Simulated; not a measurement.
# MoGe2N4 bilayer, AA': dipole of the cell against applied field, fitted and tested on a withheld row

System: MoGe2N4 bilayer, AA', 8 N, 4 Ge and 2 Mo in the cell. Cell as run: a = 2.986, b = 2.986, c = 35.527 Å, angles 90.0, 90.0, 120.0°, 14 atoms. From the study “MoGe2N4 bilayer (AA') in a perpendicular field”.

Method: plane-wave DFT, r2SCAN-D4, built-in PAW; response to a field along the normal, atoms held. The program's warnings: vacuum below Fermi and xc potential rough in thin density. Semilocal functionals give gaps that are too small, and excitons are not included. Spin-orbit coupling is left out, which matters for the bands of elements this heavy. The outer anions sit over the metal atoms, one of several polytypes of such layers and not the lowest for every compound.

Computed values, one withheld:

| applied field (V/Å) | dipole of the cell (e·Å) |
| --- | --- |
| -0.2 | -0.1386 |
| -0.1 | ? |
| 0 | 0.0000 |
| 0.1 | 0.0693 |
| 0.2 | 0.1386 |
| 0.35 | 0.2428 |

Choose a law, fit it, and give the withheld dipole of the cell (applied field = -0.1 V/Å).

**Law.** In a weak field the induced dipole is proportional to the field, so the points should lie on a straight line whose intercept is the permanent dipole. In symbols, p = c0 + c1 F, with dipole of the cell in e·Å.

**Fit.** Least squares on 5 rows: the means are 0.09 for F and 0.06242 for the value; the sums about the means are Sxx = 0.172 and Sxy = 0.119261. So c1 = Sxy/Sxx = 0.693378 and c0 = 0.06242 − c1 × 0.09 = 1.5988e-5.

| applied field (V/Å) | computed | fit | computed − fit |
| --- | --- | --- | --- |
| -0.2 | -0.1386 | -0.13866 | 0.00006 |
| 0 | 0.0000 | 0.00002 | -0.00002 |
| 0.1 | 0.0693 | 0.06935 | -0.00005 |
| 0.2 | 0.1386 | 0.13869 | -0.00009 |
| 0.35 | 0.2428 | 0.24270 | 0.00010 |

The slope, 0.693 e Å²/V, is the response of the cell; times 14.40 eV Å it is a polarisability volume α of 9.98 Å³. Over the cell's area of 7.724 Å², 4πα/A = 16.2 Å, which in a slab model is d (1 − 1/ε).

**Prediction.** At applied field = -0.1 V/Å the law predicts -0.06932 e·Å. The computed value is -0.0693 e·Å, within one unit of its last digit of the prediction. The row lies between fitted rows, so this is an interpolation. The miss is of the size of the rounding of the printed values.

Wall times in the study that this comes from, which may hold more runs than are used here (r2SCAN-D4, Ge2MoN4, 14 atoms, k-mesh 18×18×1, cutoff 500 eV), all on 4 threads of Arm Neoverse V1, shared host:

| run | runs | wall time |
| --- | --- | --- |
| SCF, bands and DOS | 2 | 2.3 to 2.9 min each |
| SCF and bands | 4 | 2 to 2.3 min each |

[Hosts, paths, dates, database ids (printed as entryN), source tags and the programs' standing remarks are cut or masked in the printed files.]

[Maps of the electrostatic potential energy from the program leave out the sawtooth potential of an applied field or a dipole correction, so their vacuum need not be flat; planar profiles and work functions include it.]
